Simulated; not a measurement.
## Mg on Ti(0001): change of the work function

How does Mg on the fcc site change the work function of Ti(0001) as the layer fills?

Calculated with an electronic-structure code; plane-wave DFT, PBE, built-in PAW.

Most raw output is cut from this account.

**1. Starting point**

The cell holds 4 atoms: 4 Ti. Cell: a = 2.950 Å, b = 2.950 Å, c = 25.027 Å, α = 90.0°, β = 90.0°, γ = 60.0°. Vacuum lies along c.

Structure file:

```cif
data_structure
_symmetry_space_group_name_H-M 'P 1'
_symmetry_Int_Tables_number 1
_cell_length_a 2.9500
_cell_length_b 2.9500
_cell_length_c 25.0269
_cell_angle_alpha 90.000
_cell_angle_beta 90.000
_cell_angle_gamma 60.000
_cell_volume 188.62
loop_
_atom_site_label
_atom_site_type_symbol
_atom_site_fract_x
_atom_site_fract_y
_atom_site_fract_z
_atom_site_occupancy
Ti1 Ti 0.66667 0.66667 0.35961 1
Ti2 Ti 0.00000 0.00000 0.45320 1
Ti3 Ti 0.66667 0.66667 0.54680 1
Ti4 Ti 0.00000 0.00000 0.64039 1
```

**2. The clean slab**

The bare slab comes first, as the zero from which every change is counted. The two lowest layers are held at bulk places and the upper ones relax. The dipole correction removes the false field that a one-sided slab makes across the periodic vacuum, so each face gets a flat vacuum level of its own.

File input.yaml:

```yaml
crystal:
  lattice:
    - [2.95, 0.0, 0.0]
    - [1.475, 2.5547749412, 0.0]
    - [0.0, 0.0, 25.0269]
  atoms:
    - { symbol: Ti, position: [0.6666666667, 0.6666666667, 0.3596130564] }
    - { symbol: Ti, position: [0.0, 0.0, 0.4532043521] }
    - { symbol: Ti, position: [0.6666666667, 0.6666666667, 0.5467956479] }
    - { symbol: Ti, position: [0.0, 0.0, 0.6403869436] }
kpoints:
  mp_grid: { grid: [12, 12, 1] }
hamiltonian:
  xc: pbe
scf:
  occupations: { method: fermi_dirac, width: 0.1 }
  convergence: { dr2_threshold: 1.0e-08 }
efield:
  axis: 3
  dipole_correction: true
  ramp_position: 0.97
  ramp_width: 0.06
relax:
  f_tol: 0.02
  max_steps: 60
  constraints: [{ sites: [0, 1] }]
output:
  write_potential: true
  write_density: true
  volumetric_format: npy
```

The run is started by

```console
$ dft run input.yaml --threads 4 --pin off --max-ram 16384MiB --backend cpu --events-out ev --progress --plain --runs-dir out
```

Run time: 10 s. Hardware: 4 threads of Arm Neoverse V1, shared host; peak memory 0.51 GiB.

Relaxation path:

| step | energy less that of the first step (eV) | largest force component (eV/Å) |
| --- | --- | --- |
| 1 | 0.0000 | 0.6136 |
| 2 | -0.0393 | 0.4318 |
| 3 | -0.0561 | 0.0119 |

Forces are held to the 6 operations that the run works with; a distortion that breaks them can't arise in this run.

The atoms that moved most (Å):

| atom | dx | dy | dz | length |
| --- | --- | --- | --- | --- |
| Ti4 | 0.000 | 0.000 | -0.106 | 0.106 |
| Ti3 | 0.000 | 0.000 | 0.068 | 0.068 |

This step gave:

```yaml
energy_at_zero_smearing: -9996.7499 eV
work_function_upper_face: 4.373 eV
work_function_lower_face: 4.423 eV
dipole_along_the_normal: 0.002104 e·Å
step_between_the_vacuum_levels: -0.05051 eV
```

Running mean over 2.342 Å of the planar mean; the ramp of the sawtooth is left out. Table of electron's electrostatic potential energy less the Fermi level by z:

| z (Å) | electron's electrostatic potential energy less the Fermi level (eV) |
| --- | --- |
| 3.5 | 4.42 |
| 4.0 | 4.42 |
| 4.5 | 4.42 |
| 5.0 | 4.40 |
| 5.5 | 4.36 |
| 6.0 | 4.24 |
| 6.5 | 3.89 |
| 7.0 | 2.89 |
| 7.5 | 0.393 |
| 8.0 | -3.13 |
| 8.5 | -5.88 |
| 9.0 | -6.74 |
| 9.5 | -6.71 |
| 10.0 | -6.59 |
| 10.5 | -6.56 |
| 11.0 | -6.58 |
| 11.5 | -6.56 |
| 12.0 | -6.38 |
| 12.5 | -6.24 |
| 13.0 | -6.32 |
| 13.5 | -6.57 |
| 14.0 | -6.94 |
| 14.5 | -7.53 |
| 15.0 | -7.68 |
| 15.5 | -7.32 |
| 16.0 | -6.81 |
| 16.5 | -5.57 |
| 17.0 | -2.61 |
| 17.5 | 0.849 |
| 18.0 | 3.07 |
| 18.5 | 3.92 |
| 19.0 | 4.22 |
| 19.5 | 4.32 |
| 20.0 | 4.36 |
| 20.5 | 4.37 |
| 21.0 | 4.37 |
| 21.5 | 4.37 |

The relaxation took 3 steps and lowered the energy by 0.056 eV; the largest force on the free atoms ends at 0.012 eV/Å.

The work function of the upper face is 4.37 eV.

**3. Adsorbate added, k-mesh 4×4×1, coverage 0.111 ML**

System of this step: Mg/Ti(0001). The cell holds 37 atoms: 36 Ti and 1 Mg. Its edges and angles: a = 8.850 Å, b = 8.850 Å, c = 27.512 Å, α = 90.0°, β = 90.0°, γ = 60.0°. Vacuum lies along c.

The clean slab as it ended is repeated in the plane and the adsorbate is set on one face; the cell's size fixes the coverage, and the k-mesh shrinks with it to keep the sampling density about even. Adsorbate and upper layers relax, since the dipole depends on the height.

File input.yaml:

```yaml
crystal:
  lattice:
    - [8.8500000001, 0.0, 0.0]
    - [4.425, 7.6643248235, 0.0]
    - [0.0, 0.0, 27.511843628]
  atoms:
    - { symbol: Ti, position: [0.2222222222, 0.2222222222, 0.327131839] }
    - { symbol: Ti, position: [0.0, 0.0, 0.4122697174] }
    - { symbol: Ti, position: [0.2222222222, 0.2222222222, 0.4998793973] }
    - { symbol: Ti, position: [0.0, 0.0, 0.5787063526] }
    - { symbol: Ti, position: [0.2222222222, 0.5555555556, 0.327131839] }
    - { symbol: Ti, position: [0.0, 0.3333333333, 0.4122697174] }
    - { symbol: Ti, position: [0.2222222222, 0.5555555556, 0.4998793973] }
    - { symbol: Ti, position: [0.0, 0.3333333333, 0.5787063526] }
[... 25 atom lines left out ...]
    - { symbol: Ti, position: [0.6666666667, 0.6666666667, 0.4122697174] }
    - { symbol: Ti, position: [0.8888888889, 0.8888888889, 0.4998793973] }
    - { symbol: Ti, position: [0.6666666667, 0.6666666667, 0.5787063526] }
    - { symbol: Mg, position: [0.1111111111, 0.1111111111, 0.672868161] }
kpoints:
  mp_grid: { grid: [4, 4, 1] }
hamiltonian:
  xc: pbe
scf:
  occupations: { method: fermi_dirac, width: 0.1 }
  convergence: { dr2_threshold: 1.0e-08 }
efield:
  axis: 3
  dipole_correction: true
  ramp_position: 0.97
  ramp_width: 0.06
relax:
  f_tol: 0.02
  max_steps: 60
  constraints:
    - { sites: [0, 1, 4, 5, 8, 9, 12, 13, 16, 17, 20, 21, 24, 25, 28, 29, 32, 33] }
output:
  write_potential: true
  write_density: true
  volumetric_format: npy
```

Wall time 12 min (4 threads); peak memory 8.1 GiB; 33 min of CPU time.

The steps of the relaxation:

| step | energy less that of the first step (eV) | largest force component (eV/Å) |
| --- | --- | --- |
| 1 | 0.0000 | 0.5872 |
| 2 | -0.1027 | 0.3755 |
| 3 | -0.1150 | 0.3082 |
| 4 | -0.1262 | 0.0348 |
| 5 | -0.1264 | 0.0030 |

Forces are held to the 6 operations that the run works with; a distortion that breaks them can't arise in this run.

The atoms that moved most (Å):

| atom | dx | dy | dz | length |
| --- | --- | --- | --- | --- |
| Mg37 | 0.000 | 0.000 | -0.275 | 0.275 |
| Ti20 | -0.042 | -0.024 | 0.053 | 0.072 |
| Ti32 | 0.042 | -0.024 | 0.053 | 0.072 |
| Ti24 | 0.000 | 0.049 | 0.053 | 0.072 |
| Ti8 | 0.000 | -0.010 | -0.070 | 0.071 |
| Ti16 | -0.009 | 0.005 | -0.070 | 0.071 |
| Ti4 | 0.009 | 0.005 | -0.070 | 0.071 |
| Ti11 | 0.000 | -0.021 | -0.050 | 0.055 |

The relaxed structure:

```
Ti Mg
1.0
     8.85000    0.00000    0.00000
     4.42500    7.66432    0.00000
     0.00000    0.00000   27.51184
Ti Mg
36 1
Direct
  0.22222 0.22222 0.32713
  0.00000 0.00000 0.41227
  0.22356 0.22356 0.49804
  0.00067 0.00067 0.57616
  0.22222 0.55556 0.32713
  0.00000 0.33333 0.41227
  0.22137 0.55598 0.50147
  0.00067 0.33200 0.57616
  0.22222 0.88889 0.32713
  0.00000 0.66667 0.41227
  0.22356 0.88620 0.49804
  0.99722 0.66806 0.58047
  0.55556 0.22222 0.32713
  0.33333 0.00000 0.41227
  0.55598 0.22137 0.50147
  0.33200 0.00067 0.57616
  0.55556 0.55556 0.32713
  0.33333 0.33333 0.41227
  0.55598 0.55598 0.50147
  0.33014 0.33014 0.58065
  0.55556 0.88889 0.32713
  0.33333 0.66667 0.41227
  0.55998 0.88668 0.49886
  0.33014 0.67305 0.58065
  0.88889 0.22222 0.32713
  0.66667 0.00000 0.41227
  0.88620 0.22356 0.49804
  0.66806 0.99722 0.58047
  0.88889 0.55556 0.32713
  0.66667 0.33333 0.41227
  0.88668 0.55998 0.49886
  0.67305 0.33014 0.58065
  0.88889 0.88889 0.32713
  0.66667 0.66667 0.41227
  0.88668 0.88668 0.49886
  0.66806 0.66806 0.58047
  0.11111 0.11111 0.66288
```

This step gave:

```
energy at zero smearing        : -91894.8762 eV
work function, upper face      : 3.648 eV
work function, lower face      : 4.414 eV
dipole along the normal        : 0.2871 e·Å
step between the vacuum levels : -0.7658 eV
```

Running mean over 2.342 Å of the planar mean; the ramp of the sawtooth is left out. Table of electron's electrostatic potential energy less the Fermi level by z:

z (Å), electron's electrostatic potential energy less the Fermi level (eV) and a bar from the least value:
```
      3.5       4.41 ##############################
      4.0       4.41 ##############################
      4.5       4.41 ##############################
      5.0       4.39 ##############################
      5.5       4.35 ##############################
      6.0       4.23 ##############################
      6.5       3.88 #############################
      7.0       2.89 ##########################
      7.5       0.38 ####################
      8.0      -3.13 ###########
      8.5      -5.87 ####
      9.0      -6.74 ##
      9.5      -6.71 ##
     10.0      -6.59 ##
     10.5      -6.56 ##
     11.0      -6.58 ##
     11.5      -6.57 ##
     12.0      -6.42 ###
     12.5      -6.31 ###
     13.0      -6.37 ###
     13.5      -6.59 ##
     14.0      -6.91 ##
     14.5      -7.42 
     15.0      -7.53 
     15.5      -7.21 #
     16.0      -6.76 ##
     16.5      -5.67 #####
     17.0      -3.07 ###########
     17.5      -0.08 ###################
     18.0       1.88 ########################
     18.5       2.56 #########################
     19.0       2.85 ##########################
     19.5       3.21 ###########################
     20.0       3.48 ############################
     20.5       3.59 ############################
     21.0       3.63 ############################
     21.5       3.64 ############################
     22.0       3.65 ############################
     22.5       3.65 ############################
     23.0       3.65 ############################
     23.5       3.65 ############################
     24.0       3.65 ############################
```

The relaxation took 5 steps and lowered the energy by 0.13 eV; the largest force on the free atoms ends at 0.0030 eV/Å.

The covered face has 3.65 eV, -0.73 eV against the clean one; the bare back face has moved by -0.01 eV, a measure of how thin the slab is.

**4. The covered slab, k-mesh 6×6×1, coverage 0.25 ML**

System of this step: Mg/Ti(0001). The cell holds 17 atoms: 16 Ti and 1 Mg. Cell: a = 5.900 Å, b = 5.900 Å, c = 27.512 Å, α = 90.0°, β = 90.0°, γ = 60.0°. Vacuum lies along c.

Another coverage, to see how the dipoles act on each other as their distance changes.

File input.yaml:

```yaml
crystal:
  lattice:
    - [5.9, 0.0, 0.0]
    - [2.95, 5.1095498824, 0.0]
    - [0.0, 0.0, 27.511843628]
  atoms:
    - { symbol: Ti, position: [0.3333333333, 0.3333333333, 0.327131839] }
    - { symbol: Ti, position: [0.0, 0.0, 0.4122697174] }
    - { symbol: Ti, position: [0.3333333333, 0.3333333333, 0.4998793973] }
    - { symbol: Ti, position: [0.0, 0.0, 0.5787063526] }
    - { symbol: Ti, position: [0.3333333333, 0.8333333333, 0.327131839] }
    - { symbol: Ti, position: [0.0, 0.5, 0.4122697174] }
    - { symbol: Ti, position: [0.3333333333, 0.8333333333, 0.4998793973] }
    - { symbol: Ti, position: [0.0, 0.5, 0.5787063526] }
    - { symbol: Ti, position: [0.8333333333, 0.3333333333, 0.327131839] }
    - { symbol: Ti, position: [0.5, 0.0, 0.4122697174] }
    - { symbol: Ti, position: [0.8333333333, 0.3333333333, 0.4998793973] }
    - { symbol: Ti, position: [0.5, 0.0, 0.5787063526] }
    - { symbol: Ti, position: [0.8333333333, 0.8333333333, 0.327131839] }
    - { symbol: Ti, position: [0.5, 0.5, 0.4122697174] }
    - { symbol: Ti, position: [0.8333333333, 0.8333333333, 0.4998793973] }
    - { symbol: Ti, position: [0.5, 0.5, 0.5787063526] }
    - { symbol: Mg, position: [0.1666666667, 0.1666666667, 0.672868161] }
kpoints:
  mp_grid: { grid: [6, 6, 1] }
hamiltonian:
  xc: pbe
scf:
  occupations: { method: fermi_dirac, width: 0.1 }
  convergence: { dr2_threshold: 1.0e-08 }
efield:
  axis: 3
  dipole_correction: true
  ramp_position: 0.97
  ramp_width: 0.06
relax:
  f_tol: 0.02
  max_steps: 60
  constraints: [{ sites: [0, 1, 4, 5, 8, 9, 12, 13] }]
output:
  dos: { projected: true, e_range: [-8, 4] }
  write_potential: true
  write_density: true
  volumetric_format: npy
  elf: true
```

Wall time 98 s (4 threads); peak memory 2.5 GiB.

Step by step:

| step | energy less that of the first step (eV) | largest force component (eV/Å) |
| --- | --- | --- |
| 1 | 0.0000 | 0.5448 |
| 2 | -0.0899 | 0.3714 |
| 3 | -0.1019 | 0.3135 |
| 4 | -0.1134 | 0.0159 |

The run keeps the 6 symmetry operations that it works with, so distortions that break them were not tested.

The atoms that moved most (Å):

| atom | dx | dy | dz | length |
| --- | --- | --- | --- | --- |
| Mg17 | 0.000 | 0.000 | -0.236 | 0.236 |
| Ti16 | 0.000 | 0.000 | 0.149 | 0.149 |
| Ti15 | 0.000 | 0.000 | -0.084 | 0.084 |
| Ti7 | 0.000 | -0.024 | -0.007 | 0.025 |
| Ti11 | -0.021 | 0.012 | -0.007 | 0.025 |
| Ti3 | 0.021 | 0.012 | -0.007 | 0.025 |
| Ti12 | 0.008 | -0.004 | -0.019 | 0.021 |
| Ti4 | -0.008 | -0.004 | -0.019 | 0.021 |

The relaxed structure:

```cif
data_structure
_symmetry_space_group_name_H-M 'P 1'
_symmetry_Int_Tables_number 1
_cell_length_a 5.9000
_cell_length_b 5.9000
_cell_length_c 27.5118
_cell_angle_alpha 90.000
_cell_angle_beta 90.000
_cell_angle_gamma 60.000
_cell_volume 829.38
loop_
_atom_site_label
_atom_site_type_symbol
_atom_site_fract_x
_atom_site_fract_y
_atom_site_fract_z
_atom_site_occupancy
Ti1 Ti 0.33333 0.33333 0.32713 1
Ti2 Ti 0.00000 0.00000 0.41227 1
Ti3 Ti 0.33572 0.33572 0.49961 1
Ti4 Ti 0.99914 0.99914 0.57801 1
Ti5 Ti 0.33333 0.83333 0.32713 1
Ti6 Ti 0.00000 0.50000 0.41227 1
Ti7 Ti 0.33572 0.82856 0.49961 1
Ti8 Ti 0.99914 0.50172 0.57801 1
Ti9 Ti 0.83333 0.33333 0.32713 1
Ti10 Ti 0.50000 0.00000 0.41227 1
Ti11 Ti 0.82856 0.33572 0.49961 1
Ti12 Ti 0.50172 0.99914 0.57801 1
Ti13 Ti 0.83333 0.83333 0.32713 1
Ti14 Ti 0.50000 0.50000 0.41227 1
Ti15 Ti 0.83333 0.83333 0.49682 1
Ti16 Ti 0.50000 0.50000 0.58414 1
Mg17 Mg 0.16667 0.16667 0.66431 1
```

Numbers from this step:

| Item | Value |
| --- | --- |
| energy at zero smearing | -41910.9862 eV |
| work function, upper face | 3.033 eV |
| work function, lower face | 4.410 eV |
| dipole along the normal | 0.2294 e·Å |
| step between the vacuum levels | -1.377 eV |

The density of states has structure finer than the step of the table below, so its rows give means over 0.2 eV, whole bins alone (the curve runs from -8 to 0.78 eV). Peaks (eV: height): -1.26: 45.8, -0.87: 47.7, -0.72: 44.4, -0.63: 49.1, 0.18: 43.8, 0.30: 46.3, 0.72: 78.4.

The density of states by energy, zero at the Fermi level; means over each step:

| energy (eV) | density of states (states/eV a cell) |
| --- | --- |
| -6.0 | 0 |
| -5.8 | 0.119 |
| -5.6 | 1.12 |
| -5.4 | 1.08 |
| -5.2 | 1.20 |
| -5.0 | 1.14 |
| -4.8 | 2.15 |
| -4.6 | 2.73 |
| -4.4 | 3.06 |
| -4.2 | 2.64 |
| -4.0 | 2.29 |
| -3.8 | 3.72 |
| -3.6 | 5.73 |
| -3.4 | 3.76 |
| -3.2 | 3.67 |
| -3.0 | 5.64 |
| -2.8 | 11.4 |
| -2.6 | 4.22 |
| -2.4 | 16.2 |
| -2.2 | 14.8 |
| -2.0 | 19.1 |
| -1.8 | 21.2 |
| -1.6 | 20.9 |
| -1.4 | 16.1 |
| -1.2 | 25.2 |
| -1.0 | 22.2 |
| -0.8 | 31.8 |
| -0.6 | 19.5 |
| -0.4 | 18.2 |
| -0.2 | 28.8 |
| 0.0 | 28.6 |
| 0.2 | 35.2 |
| 0.4 | 37.2 |
| 0.6 | 33.4 |

Projected DOS per atom over height of the atomic layer and energy from the Fermi level. Layers: Ti4 Ti4 Ti4 Ti4 Mg from below.

Values in states/eV, 22 rows by 5 columns, each cell a mean:
```
2.50 1.94 1.85 2.23 0.43
2.73 1.44 1.42 2.13 0.34
2.23 1.15 1.10 1.84 0.15
1.53 1.78 1.19 1.25 0.06
1.54 1.12 1.41 1.79 0.13
0.92 1.07 1.18 1.10 0.32
1.13 1.43 1.48 1.22 0.82
0.68 1.07 1.18 0.91 0.36
0.43 0.55 0.58 0.42 0.44
0.37 0.45 0.48 0.38 0.38
0.22 0.18 0.25 0.22 0.24
0.19 0.24 0.23 0.24 0.16
0.14 0.16 0.13 0.19 0.09
0.13 0.20 0.18 0.19 0.06
0.04 0.10 0.11 0.06 0.01
0.03 0.09 0.10 0.05 0.01
0.01 0.03 0.03 0.01 0.00
0.00 0.00 0.00 0.00 0.00
0.00 0.00 0.00 0.00 0.00
0.00 0.00 0.00 0.00 0.00
0.00 0.00 0.00 0.00 0.00
0.00 0.00 0.00 0.00 0.00
```
Columns: height of the atomic layer (Å) from 9 to 18.3; rows upwards: energy from the Fermi level (eV) from -7.96 to 0.745.

ELF in the ca plane at fractional y = 0.000, with atoms of Ti within 0.2 Å of it. It is the smooth field of the valence electrons, not physical close to the nuclei.

Ten even steps from '0' (0.00) to '9' (0.76), each cell a mean:
```
77526647426778843745721245544321000000000000
34423675234323441476411233221100000000000000
22342222342121233222123332110000000000000000
21355334541232135432355432110000000000000000
21353222442122134322234432110000000000000000
23422343233222332244212332211000000000000000
56425777325556742677611234432210000000000000
88527416526899944713831356665431000000000000
77526647426778843745721467788753200000000000
34423675234323442466314643369985310000000000
22342222342111233222247410138997420000000000
21355323552132135533478300017997521000000000
21353222452122134322357410027997421000000000
23422442233212332244225521258986410000000000
56425777325556742677612565689864210000000000
88527416526899944713731367777642100000000000
```
Columns run along c (16.0 Å, from fractional 0.33 to 0.92 of the cell), rows up along a (5.9 Å). Atoms in or near the plane, at fractional coordinates: Ti at (0.41, 0.00), Ti at (0.58, 0.00), Ti at (0.41, 0.50), Ti at (0.58, 0.50).

Valence density in the ca plane at fractional y = 0.000, with atoms of Ti within 0.2 Å of it. It is the smooth field of the valence electrons, not physical close to the nuclei.

Values in units of 1e0 e/Å³, 9 rows by 16 columns, each cell a mean:
```
0.2 1.4 4.6 0.3 0.2 0.3 4.0 2.2 0.1 0.0 0.0 0.0 0.0 0.0 0.0 0.0
0.3 0.2 0.4 0.2 0.4 0.2 0.4 0.2 0.0 0.0 0.0 0.0 0.0 0.0 0.0 0.0
0.3 0.2 0.2 0.2 0.5 0.2 0.2 0.2 0.0 0.0 0.0 0.0 0.0 0.0 0.0 0.0
0.2 1.0 3.3 0.2 0.2 0.2 2.9 1.5 0.1 0.0 0.0 0.0 0.0 0.0 0.0 0.0
0.2 2.3 7.1 0.3 0.2 0.3 6.0 3.4 0.1 0.0 0.0 0.0 0.0 0.0 0.0 0.0
0.2 0.5 1.6 0.2 0.2 0.2 1.4 0.7 0.1 0.1 0.0 0.0 0.0 0.0 0.0 0.0
0.3 0.2 0.2 0.2 0.4 0.2 0.2 0.2 0.1 0.1 0.0 0.0 0.0 0.0 0.0 0.0
0.3 0.4 0.9 0.2 0.3 0.2 0.8 0.4 0.1 0.1 0.0 0.0 0.0 0.0 0.0 0.0
0.2 2.1 6.4 0.3 0.2 0.3 5.4 3.0 0.1 0.0 0.0 0.0 0.0 0.0 0.0 0.0
```
Columns run along c (16.0 Å, from fractional 0.33 to 0.92 of the cell), rows up along a (5.9 Å). Atoms in or near the plane, at fractional coordinates: Ti at (0.41, 0.00), Ti at (0.58, 0.00), Ti at (0.41, 0.50), Ti at (0.58, 0.50).

Electrostatic potential energy in the ca plane at fractional y = 0.000, with atoms of Ti within 0.2 Å of it. With pseudopotentials it is smooth inside the atoms' cores, unlike the true potential.

Ten even steps from '0' (-35 eV) to '9' (6 eV), each cell a mean:
```
99862000489999985000168999999999999999999999
88885213688888887312479999999999999999999999
68888767888766888766899999999999999999999999
57899888998645789888999999999999999999999999
57898888898656789888899999999999999999999999
78887445788877888544689999999999999999999999
89873001589989986100279999999999999999999999
99861000389999984000158999999999999999999999
99862000489999985000168999999999999999999999
88885213689888887422478888889999999999999999
68888767898766888767889877789999999999999999
57899888998655789988999876788999999999999999
57898888998756789888899876788999999999999999
78887445788877888644688887889999999999999999
89873001589989986100378998899999999999999999
99861000389999984000158999999999999999999999
```
Columns run along c (16.0 Å, from fractional 0.33 to 0.92 of the cell; values clipped at the 3rd and 97th percentile), rows up along a (5.9 Å). Atoms in or near the plane, at fractional coordinates: Ti at (0.41, 0.00), Ti at (0.58, 0.00), Ti at (0.41, 0.50), Ti at (0.58, 0.50).

The relaxation took 4 steps and lowered the energy by 0.11 eV; the largest force on the free atoms ends at 0.016 eV/Å.

By hand: a sheet of dipoles makes a step −p/(ε₀A) in the electron's potential. With e/ε₀ = 180.95 V·Å, p = 0.2294 e·Å and A = 30.15 Å², that is −180.95 × (0.2294) / 30.15 = -1.377 eV, and the two vacuum levels of the run differ by -1.377 eV.

The covered face has 3.03 eV, -1.34 eV against the clean one; the bare back face has moved by -0.01 eV, a measure of how thin the slab is.

[end of part 1 of 2]

[Logs are printed without paths, hosts, clocks, repeated set-up lines and the standing remarks that a program may print on its own settings, such as how far it seeks lower states.]

[Hosts, paths, dates, database ids (printed as entryN), source tags and the programs' standing remarks are cut or masked in the printed files.]

[Maps of the electrostatic potential energy from the program leave out the sawtooth potential of an applied field or a dipole correction, so their vacuum need not be flat; planar profiles and work functions include it.]

[The density of states shown here was stored with 400 of the rows of the run's finer table, so its peaks can read low, often by over a quarter, or be missed, and its means over a window can be off by a tenth or more.]
